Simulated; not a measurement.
Below: the electronic bands of Sn wire along [100], 25 atoms a period, H-terminated.

Method: DFT PBE, plane waves, PAW; bands of a perfect wire; PAW set soft_1. Run with cutoff 420 eV, 1×1×13 k-mesh, Fermi-Dirac occupations, smearing width 0.05 eV, PAW set soft 1. The program's warnings: k point list ram cut and xc potential rough in thin density.

Electronic bands along the path, in eV, zero at the Fermi level; v1 is the highest filled band, c1 the lowest empty one:

| point | v4 | v3 | v2 | v1 | c1 | c2 | c3 | c4 |
| --- | --- | --- | --- | --- | --- | --- | --- | --- |
| Γ | -1.00 | -1.00 | -1.00 | -0.84 | 0.82 | 1.50 | 1.51 | 1.53 |
| halfway | -1.29 | -1.02 | -0.96 | -0.96 | 1.00 | 1.20 | 1.20 | 1.41 |
| Z | -1.32 | -1.26 | -1.26 | -1.23 | 0.99 | 1.04 | 1.04 | 1.07 |

Q: What are the main numbers here, and why do they look so?

The 370 valence electrons fill 185 bands exactly, which allows a gap. The path shows a direct gap of 1.66 eV (valence top at Γ, conduction bottom at Γ).

The run (SCF, bands and DOS, PBE, Sn5H4, 45 atoms, k-mesh 1×1×13, cutoff 420 eV) took 46 min on 4 threads of Arm Neoverse V1, shared host.

[Hosts, paths, dates, database ids (printed as entryN), source tags and the programs' standing remarks are cut or masked in the printed files.]
